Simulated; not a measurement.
# Simulated STM of W2CO2 MXene, 2 layers, AB, part 2 of 3

What would an STM show on W2CO2 MXene, 2 layers, AB at several biases?

Plane-wave DFT, PBE-D4, built-in PAW (the session's first sound run).

So far. Step 2 (Relaxing the slab): The lattice constant a goes from 3.125 to 3.091 Å.

## 3. Images and spectra

This step: plane-wave DFT, PBE-D4, built-in PAW; Tersoff-Hamann images.

In the Tersoff-Hamann model the current follows the density of the states between the Fermi level and the bias, at the tip's place. That density is a faint tail, so the mesh is dense, empty bands are added and converged tightly, and narrow windows give the spectrum.

The cell differs from the one that the last finished run ended in (c 55.569 → 28.900 Å).

File input.yaml:

```yaml
crystal:
  lattice:
    - [3.0909401533, 0.0, 0.0]
    - [-1.5454700766, 2.6768326943, 0.0]
    - [0.0, 0.0, 28.8998964482]
  atoms:
    - { symbol: O, position: [0.3333333333, 0.6666666667, 0.2941187009] }
    - { symbol: W, position: [0.6666666667, 0.3333333333, 0.3335680998] }
    - { symbol: C, position: [0.0, 0.0, 0.3718833761] }
    - { symbol: W, position: [0.3333333333, 0.6666666667, 0.410213179] }
    - { symbol: O, position: [0.6666666667, 0.3333333333, 0.4495446735] }
    - { symbol: O, position: [0.6666666667, 0.3333333333, 0.5504553265] }
    - { symbol: W, position: [0.0, 0.0, 0.589786821] }
    - { symbol: C, position: [0.3333333333, 0.6666666667, 0.6281166239] }
    - { symbol: W, position: [0.6666666667, 0.3333333333, 0.6664319002] }
    - { symbol: O, position: [0.0, 0.0, 0.7058812991] }
kpoints:
  mp_grid: { grid: [24, 24, 1] }
hamiltonian:
  xc: pbe
  dispersion: d4
scf:
  occupations: { method: fermi_dirac, width: 0.05 }
  convergence: { dr2_threshold: 1.0e-09 }
  n_extra_bands: 18
efield:
  axis: 3
  dipole_correction: true
  ramp_position: 0.97
  ramp_width: 0.06
output:
  band_densities:
    - { e_range: [-1.2, 0] }
    - { e_range: [-2.0, 0] }
    - { e_range: [-2.8, 0] }
    - { e_range: [0, 1.2] }
    - { e_range: [0, 2.0] }
    - { e_range: [0, 2.8] }
    - { e_range: [-3.0, -2.8] }
    - { e_range: [-2.8, -2.6] }
    - { e_range: [-2.6, -2.4] }
    - { e_range: [-2.4, -2.2] }
    - { e_range: [-2.2, -2.0] }
    - { e_range: [-2.0, -1.8] }
    - { e_range: [-1.8, -1.6] }
    - { e_range: [-1.6, -1.4] }
    - { e_range: [-1.4, -1.2] }
    - { e_range: [-1.2, -1.0] }
    - { e_range: [-1.0, -0.8] }
    - { e_range: [-0.8, -0.6] }
    - { e_range: [-0.6, -0.4] }
    - { e_range: [-0.4, -0.2] }
    - { e_range: [-0.2, 0.0] }
    - { e_range: [0.0, 0.2] }
    - { e_range: [0.2, 0.4] }
    - { e_range: [0.4, 0.6] }
    - { e_range: [0.6, 0.8] }
    - { e_range: [0.8, 1.0] }
    - { e_range: [1.0, 1.2] }
    - { e_range: [1.2, 1.4] }
    - { e_range: [1.4, 1.6] }
    - { e_range: [1.6, 1.8] }
    - { e_range: [1.8, 2.0] }
    - { e_range: [2.0, 2.2] }
    - { e_range: [2.2, 2.4] }
    - { e_range: [2.4, 2.6] }
    - { e_range: [2.6, 2.8] }
    - { e_range: [2.8, 3.0] }
  band_residual_tolerance: 0.0001
  dos: { projected: true, e_range: [-5, 4] }
  write_potential: true
  write_density: true
  volumetric_format: npy
```

Launch:

```bash
$ dft run input.yaml --threads 2 --pin off --max-ram 3072MiB --backend cpu --events-out ev --progress --plain --runs-dir out
```

Numbers of over 12 decimals in the logs are rounded to 6 here.

The program printed:

```text
[...]
Crystal: 10 atoms, lattice volume = 239.116 Å³
Basis set: ecut = 420 eV, 4633 PW (Γ)
Bands: 62, of which v1, the nominal top of the filled ones, is band 44 counted from 1 (43 counted from 0)
Symmetry: 6 space group operations
k-points: 61 of 576 (time reversal used)
[...]
SCF iter   1: F=—  HF=-44312.545615 eV  |F-HF|=—  |Δ(HF+E_count)|=         —  Δρ=7.87e-3  dr2=2.18e-1  ethr=1.77e-3  p=-0.000 e·Å  D=-3.09e-14 V/Å  ΔV_dip=0.00 eV  dr2_dipole=8.44e-9  V_vac-E_F(+/−)=6.12/6.12 eV  ⟨swp⟩=8.8  Hψ=19153  notcnv=0  defer=184
efield: sawtooth ramp at fractional position 0.9700 (set: `efield.ramp_position`, or a place that a band, a saddle search or an elastic batch's reference lends), width 0.0600; the density the first Hamiltonian is built on has a dipole p = -0.000 e·Å; the dipole correction subtracts the counter field D = -3.09e-14 V/Å, which shifts the + side's vacuum level by +0.00 eV against the − side's; the planar-averaged density in the ramp window peaks in size at 4.3e-6 e/Å³
[...]
SCF iter   2: F=—  HF=-44312.548083 eV  |F-HF|=—  |Δ(HF+E_count)|=   2.47e-3  Δρ=7.78e-3  dr2=2.81e-1  ethr=2.48e-4  p=0.000 e·Å  D=1.65e-6 V/Å  ΔV_dip=-0.00 eV  dr2_dipole=1.88e-9  V_vac-E_F(+/−)=5.71/5.71 eV  ⟨swp⟩=3.7  Hψ=8856  notcnv=0  defer=448
[...]
SCF iter   9: F=-44312.510513 eV  HF=-44312.510513 eV  |F-HF|=5.82e-11  |Δ(HF+E_count)|=   2.07e-9  Δρ=4.14e-7  dr2=4.19e-10  ethr=1.14e-12  p=0.000 e·Å  D=1.06e-8 V/Å  ΔV_dip=-0.00 eV  dr2_dipole=1.23e-14  V_vac-E_F(+/−)=5.84/5.84 eV  ⟨swp⟩=21.8  Hψ=19752  notcnv=0
SCF 1 converged in 9 iterations: F = -44312.510513 eV  dr2 = 4.19e-10
[...]
NSCF: frozen V_eff on 16 k-points
efield: sawtooth ramp at fractional position 0.9700 (kept from the solve that this one continues, or follows in the run), width 0.0600; the density the first Hamiltonian is built on has a dipole p = 0.000 e·Å; the dipole correction subtracts the counter field D = 1.06e-8 V/Å, which shifts the + side's vacuum level by -0.00 eV against the − side's; the planar-averaged density in the ramp window peaks in size at 5.7e-6 e/Å³
[...]
SCF converged after 9 iterations
Free energy (F): -44312.510513 eV
[...]
Internal energy: -44312.488923 eV  (E = F + TS)
E sigma→0 (E₀):  -44312.499718 eV
Entropy (-TS):   -0.021590 eV (-2.159 meV/atom)
Fermi energy:    4.607860 eV
Dipole field:    D = -0.000000 V/Å  (p = -0.000000 e·Å, saw-weighted, corrected)
Work function:   Φ+ = 5.8370 eV   Φ− = 5.8370 eV
Levels:          The Fermi level and band energies are counted from a zero that moves with the ramp; work functions are not
[...]
--- Band table (eV; the first three rows and the last of 61) ---
  k-point 0: bands = [... 40 lower, 1.9966, 1.9966, 1.9976, 1.9976, 3.7035, 3.8117, 5.2443, 5.2443, ... 14 higher]
  k-point 1: bands = [... 40 lower, 2.2232, 2.2327, 2.2793, 2.2893, 3.7217, 3.8282, 5.2719, 5.2722, ... 14 higher]
  k-point 2: bands = [... 40 lower, 2.3625, 2.3982, 2.6498, 2.6617, 3.8109, 3.9119, 5.3389, 5.3507, ... 14 higher]
  k-point 60: bands = [... 40 lower, 3.8820, 3.8820, 3.9575, 3.9916, 3.9916, 4.0415, 6.3909, 6.4351, ... 14 higher]
--- Band densities, each state counted as filled ---
  window                                       electrons  max residual (eV)  cut levels
  e_range: [-1.2, 0]                            3.298611             6.0e-6           0
  e_range: [-2, 0]                              5.152778             6.0e-6           0
  e_range: [-2.8, 0]                            8.076389             6.0e-6           0
  e_range: [0, 1.2]                             6.034722             4.6e-5           0
  e_range: [0, 2]                              14.236111             4.6e-5           0
  e_range: [0, 2.8]                            18.868056             4.6e-5           0
  e_range: [-3, -2.8]                           0.295139             3.1e-6           0
  e_range: [-2.8, -2.6]                         0.694444             3.8e-6           0
  e_range: [-2.6, -2.4]                         0.625000             3.9e-6           0
  e_range: [-2.4, -2.2]                         0.770833             3.8e-6           0
  e_range: [-2.2, -2]                           0.833333             3.7e-6           0
  e_range: [-2, -1.8]                           0.625000             3.6e-6           0
  e_range: [-1.8, -1.6]                         0.458333             3.7e-6           0
  e_range: [-1.6, -1.4]                         0.229167             3.6e-6           0
  e_range: [-1.4, -1.2]                         0.541667             3.9e-6           0
  e_range: [-1.2, -1]                           0.416667             3.9e-6           0
  e_range: [-1, -0.8]                           0.399306             3.5e-6           0
  e_range: [-0.8, -0.6]                         0.767361             3.7e-6           0
  e_range: [-0.6, -0.4]                         0.673611             3.6e-6           0
  e_range: [-0.4, -0.2]                         0.437500             3.6e-6           0
  e_range: [-0.2, 0]                            0.604167             6.0e-6           0
  e_range: [0, 0.2]                             0.625000             4.5e-5           0
  e_range: [0.2, 0.4]                           0.479167             4.6e-5           0
  e_range: [0.4, 0.6]                           0.958333             4.4e-5           0
  e_range: [0.6, 0.8]                           1.597222             3.5e-5           0
  e_range: [0.8, 1]                             1.437500             3.5e-5           0
  e_range: [1, 1.2]                             0.937500             3.5e-5           0
  e_range: [1.2, 1.4]                           0.604167             3.4e-5           0
  e_range: [1.4, 1.6]                           0.798611             3.1e-5           0
  e_range: [1.6, 1.8]                           3.069444             3.4e-5           0
  e_range: [1.8, 2]                             3.729167             3.4e-5           0
  e_range: [2, 2.2]                             2.305556             2.8e-5           0
  e_range: [2.2, 2.4]                           1.250000             1.9e-5           0
  e_range: [2.4, 2.6]                           0.680556             2.2e-5           0
  e_range: [2.6, 2.8]                           0.395833             1.5e-5           0
  e_range: [2.8, 3]                             0.416667             1.1e-5           0
```

It took 2.8 min on 2 threads of Arm Neoverse N1, shared host; peak memory 1.2 GiB; 5.5 min of CPU time.

In the SCF lines HF is the Harris–Foulkes energy and dr2 the Hartree energy of the density residual, in eV; the loop may stop once dr2 is under the threshold and the program's other checks hold. Hψ counts applications of the Hamiltonian.

Numbers from this step:

```
energy at zero smearing   : -44312.4997 eV
work function, upper face : 5.837 eV
dipole along the normal   : -1.66e-7 e·Å
decay constant at -1.2 V  : 1.385 Å⁻¹
decay constant at -2 V    : 1.409 Å⁻¹
decay constant at -2.8 V  : 1.457 Å⁻¹
decay constant at +1.2 V  : 1.321 Å⁻¹
decay constant at +2 V    : 1.128 Å⁻¹
decay constant at +2.8 V  : 1.105 Å⁻¹
```

Tip height over the top atom over a1 and a2. Constant current at the density 7.998e-05 e/Å^3, sample bias +2.8 V.

Ten even steps from '_' (2.972 Å) to '@' (3.044 Å):
```
@@@@@@%%##**++==--::........::--==++**##%%@@@@@@
@@@@%%##**++==--::..........::--==++**##%%@@@@@@
%%%%##**++==--::....____....::--==++**##%%%%@@@@
%%##**++==--::....______....::--==++**##%%%%%%%%
##**++==--::....________....::--==++**##########
++++==--::....__________....::--==++++**********
====--::....____________....::--====++++++++++++
----::....______________....::----====++++++====
::::....________________....::::------====------
::....__________________....::::::----------::::
......________________........::::::::::::::::..
................................................
................................................
::::::::::::::::::::::..........................
::----------------::::::....................::::
--==============----::::........__........::::--
==++++++++++++====----::................::----==
++**********++++==----::..............::----==++
############**++++==--::............::--==++++**
%%%%%%%%%%##**++++==--::..........::--==++++**##
%%@@@@%%%%##**++++----::........::----++++**##%%
@@@@@@@@%%##**++==--::::......::::--==++**##%%@@
@@@@@@@@%%##**++==--::........::--==++**##%%@@@@
@@@@@@%%%%##++==--::::......::::--==++##%%%%@@@@
```
Columns: a1 from 0 to 0.958; rows upwards: a2 from 0 to 0.958.

Tip height over the top atom over a1 and a2. Constant current at the density 1.736e-05 e/Å^3, sample bias -2.8 V.

Ten even steps from '0' (2.86 Å) to '9' (3.13 Å):
```
999887654333333456788999
999876654333334566789999
988776543333334567788999
887765443333344567788888
776654433333344566778888
766544333233344566777777
655443332233344556666666
544333322233334455555555
433333222233333444444444
333333333333333333333333
233333333333322222222222
233333333333222221112222
233344443332221111111122
334444444332211000001122
445555554432210000001223
556666655432210000012234
666776665432110000112345
777777765432110001123456
788887765432110011234567
889888765432211122345678
999988765432211223456788
999988765432222234567889
999988765432222345678899
999987765432223456778999
```
Columns: a1 from 0 to 0.958; rows upwards: a2 from 0 to 0.958.

Tip height over the top atom over a1 and a2. Constant current at the density 5.145e-08 e/Å^3, sample bias -2.8 V.

Values in Å, 12 rows by 16 columns, each cell a mean:
```
5.025 5.022 5.016 5.011 5.004 4.999 4.994 4.993 4.993 4.995 5.000 5.006 5.012 5.018 5.023 5.025
5.018 5.015 5.009 5.005 4.999 4.996 4.994 4.993 4.995 4.998 5.003 5.008 5.013 5.017 5.020 5.020
5.010 5.007 5.002 4.999 4.996 4.994 4.994 4.994 4.996 4.999 5.002 5.006 5.010 5.012 5.013 5.012
5.001 4.999 4.997 4.995 4.994 4.993 4.993 4.994 4.996 4.997 4.999 5.001 5.003 5.004 5.004 5.003
4.994 4.994 4.993 4.994 4.993 4.993 4.993 4.993 4.994 4.994 4.994 4.995 4.996 4.996 4.995 4.995
4.991 4.993 4.994 4.995 4.995 4.994 4.994 4.993 4.991 4.990 4.989 4.989 4.989 4.989 4.989 4.990
4.993 4.995 4.997 4.998 4.998 4.997 4.994 4.992 4.989 4.987 4.985 4.984 4.984 4.985 4.987 4.990
4.998 5.001 5.003 5.004 5.002 4.999 4.995 4.991 4.987 4.985 4.982 4.982 4.984 4.986 4.990 4.994
5.006 5.009 5.011 5.010 5.006 5.002 4.996 4.991 4.986 4.984 4.983 4.984 4.987 4.991 4.997 5.001
5.016 5.017 5.017 5.014 5.008 5.003 4.997 4.991 4.987 4.985 4.986 4.988 4.993 4.999 5.005 5.010
5.023 5.023 5.020 5.016 5.009 5.003 4.996 4.992 4.988 4.988 4.990 4.994 5.001 5.007 5.014 5.019
5.026 5.025 5.020 5.015 5.007 5.001 4.995 4.992 4.990 4.992 4.996 5.000 5.008 5.014 5.021 5.025
```
Columns: a1 from 0 to 0.958; rows upwards: a2 from 0 to 0.958.

Tip height over the top atom over a1 and a2. Constant current at the density 1.095e-05 e/Å^3, sample bias -2 V.

Ten even steps from '_' (2.88 Å) to '@' (3.12 Å):
```
@@@@@@%%%%##**++==--::::::::--==++**##%%%%@@@@@@
@@@@%%%%##**++==----::::::----==++**##%%%%@@@@@@
@@%%%%##****++==--::::::::--==++****##%%%%@@@@@@
%%%%##****++==----::::::----==++****##%%%%%%%%%%
####****++==----::::::::----==++****####%%%%%%%%
****++++==----::::::::::----==++++****##########
++++====----::::::::::::----====++++************
====------::::::::::::::------====++++++++++++++
------::::::::::::::::::::------================
--::::::::::::::::::::::::::--------------------
::::::::::::::::::::::::::::::::::::::::::::::::
::::::::----------::::::::::::..............::::
::::----------------::::::....................::
------==========------::::....__________....::::
--====++++++++====----::....____________....::--
==++++******++++====--::....__________....::--==
++************++++==--::....________....::--==++
**##########****++==--::....______....::--==++**
##%%%%%%%%####**++==--::....____....::--==++**##
%%%%%%%%%%%%##**++==--::..........::--==++**##%%
@@@@@@@@%%%%##**++==--::........::--==++**##%%%%
@@@@@@@@%%%%##**++==--::::..::::--==++**##%%%%@@
@@@@@@@@%%%%##**++==--::::::::--==++**##%%%%@@@@
@@@@@@@@%%##**++==----::::::----==++**##%%@@@@@@
```
Columns: a1 from 0 to 0.958; rows upwards: a2 from 0 to 0.958.

Density over a1 and a2. Constant height 5 Å over the top atom, sample bias -2.8 V.

Ten even steps from '_' (4.89 × 1e-8 e/Å³) to '@' (5.56 × 1e-8 e/Å³):
```
@@@@%%%%##**++==--::::::::::::--==++**##%%%%@@@@
@@%%%%##**++==----::::::::::----==++**##%%%%@@@@
%%%%##**++====--::::::::::::--====++**##%%%%%%%%
####**++====----::::::::::----====++**######%%##
****++====----::::::::::::----====++******####**
++++====----::::::::::::::----====++++++******++
====------::::::::::::::::------======++++++++==
------::::::::::::::::::::::--------==========--
::::::::::::::::::::::::::::::::----------------
::::::::::::::::::::::::::::::::::::::::::::::::
..::::::::::::::::::::::::......................
..::::::::::::::::::::::........................
..::::::--------::::::........____________......
::::--------------::::......______________......
::----========----::::....________________....::
--==============----::....______________....::--
==++++++++++++==----::....____________....::----
++**********++====--::....__________....::--====
**########**++++==--::....________....::--==++++
##%%%%%%##****++==--::....______....::--==++****
%%%%%%%%####**++==--::............::--==++**####
@@@@@@%%%%##**++==--::..........::--==++**##%%%%
@@@@@@%%##**++==----::........::----==++**##%%@@
@@@@@@%%##**++==--::::......::::--==++**##%%@@@@
```
Columns: a1 from 0 to 0.958; rows upwards: a2 from 0 to 0.958.

The local density of states 4 A over the top atom by energy, zero at the Fermi level; values in e/(Å³ eV):

```csv
energy (eV),mean over the cell,over O (atom 10),over W (atom 9),over C (atom 8)
-2.90,3.0e-7,3.5e-7,2.7e-7,2.8e-7
-2.70,5.2e-7,6.4e-7,4.4e-7,5.0e-7
-2.30,3.7e-7,4.5e-7,3.1e-7,3.6e-7
-2.10,2.5e-7,3.1e-7,2.1e-7,2.4e-7
-1.70,7.8e-8,9.9e-8,5.7e-8,8.0e-8
-1.50,1.6e-7,1.7e-7,1.5e-7,1.6e-7
-1.10,2.4e-7,2.9e-7,2.0e-7,2.2e-7
-0.90,3.2e-7,4.0e-7,2.7e-7,2.9e-7
-0.50,4.7e-7,5.6e-7,4.3e-7,4.3e-7
-0.30,3.5e-7,4.0e-7,3.3e-7,3.1e-7
-0.10,5.6e-7,6.3e-7,5.4e-7,5.3e-7
0.30,4.0e-7,4.4e-7,3.9e-7,3.7e-7
0.50,5.9e-7,6.4e-7,6.1e-7,5.3e-7
0.90,4.0e-7,4.8e-7,3.7e-7,3.6e-7
1.10,1.8e-7,1.6e-7,2.2e-7,1.7e-7
1.50,4.2e-7,4.0e-7,4.5e-7,4.0e-7
1.70,1.6e-6,1.7e-6,1.6e-6,1.5e-6
2.10,9.6e-6,1.0e-5,9.3e-6,9.5e-6
2.30,6.1e-6,6.1e-6,6.0e-6,6.2e-6
2.70,5.1e-6,5.1e-6,5.1e-6,5.1e-6
2.90,2.2e-6,2.3e-6,2.1e-6,2.2e-6
```

(Continued in part 3 of 3.)

[Logs are printed without paths, hosts, clocks, repeated set-up lines and the standing remarks that a program may print on its own settings, such as how far it seeks lower states.]

[Hosts, paths, dates, database ids (printed as entryN), source tags and the programs' standing remarks are cut or masked in the printed files.]
